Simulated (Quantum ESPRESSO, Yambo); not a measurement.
Planning a run of Quantum ESPRESSO 7.5 on InS (GaSe-type monolayer). The input:

```
&control
  calculation = 'nscf'
  prefix = 'x'
  outdir = 'o'
  pseudo_dir = 'pseudo'
/
&system
  ibrav = 0
  nat = 4
  ntyp = 2
  ecutwfc = 80.0
  nbnd = 57
  force_symmorphic = .true.
/
&electrons
  conv_thr = 1e-9
  electron_maxstep = 80
  diago_full_acc = .true.
  diago_thr_init = 5e-6
/
ATOMIC_SPECIES
  In 114.82 In.upf
  S 32.06 S.upf
CELL_PARAMETERS angstrom
  3.9248451549 0.0000000003 0.0000000000
  -1.9624225777 3.3990156099 0.0000000000
  0.0000000000 0.0000000000 19.0000000000
ATOMIC_POSITIONS crystal
  In 0.3333333333 0.6666666667 0.5743612420
  In 0.3333333333 0.6666666667 0.4256387580
  S 0.6666666667 0.3333333333 0.6362029733
  S 0.6666666667 0.3333333333 0.3637970267
K_POINTS automatic
  21 21 1 0 0 0
```

```sh
OMP_NUM_THREADS=1 mpirun -n 8 pw.x -nk 4 -in pw.in > pw.out
```

Question: How long will it take on 8 MPI ranks of Arm Neoverse V2, shared host, and how much memory?

It took 81 s; on shared hardware allow 40 s to 2.7 min. Peak host memory was 0.98 GiB.

[Paths, hosts, dates, memory and timing lines, banners, echoed tables and standing remarks are left out of the program output.]

[Logs are printed without paths, hosts, clocks, repeated set-up lines and the standing remarks that a program may print on its own settings, such as how far it seeks lower states.]

[Runs of the session that timed out or met a known fault of the program may be left out.]

[Hosts, paths, dates, database ids (printed as entryN), source tags and the programs' standing remarks are cut or masked in the printed files.]
